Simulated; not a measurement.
```xyz
5
Lattice="3.128 0.000 0.000 -1.564 2.709 0.000 0.000 0.000 32.600" Properties=species:S:1:pos:R:3 subject="Lattice dynamics of Mo2NO2 monolayer" method="DFT PBEsol, scalar-relativistic, plane waves, PAW" program="unnamed code" settings_of_one_run="cutoff 420 eV, 18×18×1 k-mesh, 3×3×1 q-mesh, Methfessel-Paxton occupations, smearing width 0.15 eV" cost="5 runs, 13 min in all on 8 threads of Arm Neoverse V2, shared host (the runs of this entry)" notes="This run has no spin polarisation, although Mo can carry a moment. Values taken over the cell’s volume include its vacuum. The program’s warnings: symmetry narrowed by fft grid and vibrations at or below zero. With no gap, or one that is small against the smearing, the frequencies hang on the k mesh and the smearing, most of all near Kohn anomalies. The phonon runs are without spin polarisation, although the cell has an odd electron count. In a sheet or slab the interpolated bending branch near Γ is rough, since the rotational sum rule isn’t imposed. The starting cell was built on a prototype and not taken from a measurement. These are harmonic frequencies at zero temperature: anharmonic shifts, linewidths and thermal expansion are left out." space_group_after_relaxation_within_0p01_a="P-3m1" area_per_atom="1.69 Å²" electronic_character="no gap on this mesh" highest_optical_mode_at_the_zone_centre_no_lo_to_term="685 cm⁻¹" lowest_optical_zone_centre_mode="148 cm⁻¹" lowest_mode_on_the_q_mesh_acoustic_modes_at_gamma_apart="-130 cm⁻¹" highest_frequency_on_the_path_or_at_a_solved_wavevector="710 cm⁻¹" imaginary_modes_on_the_3x3x1_q_mesh="yes"
N     0.000    0.000   10.000
Mo    0.000    1.806   11.036
Mo    1.564    0.903    8.964
O     1.564    0.903   12.062
O     0.000    1.806    7.938
```

[Logs are printed without paths, hosts, clocks, repeated set-up lines and the standing remarks that a program may print on its own settings, such as how far it seeks lower states.]

[Hosts, paths, dates, database ids (printed as entryN), source tags and the programs' standing remarks are cut or masked in the printed files.]
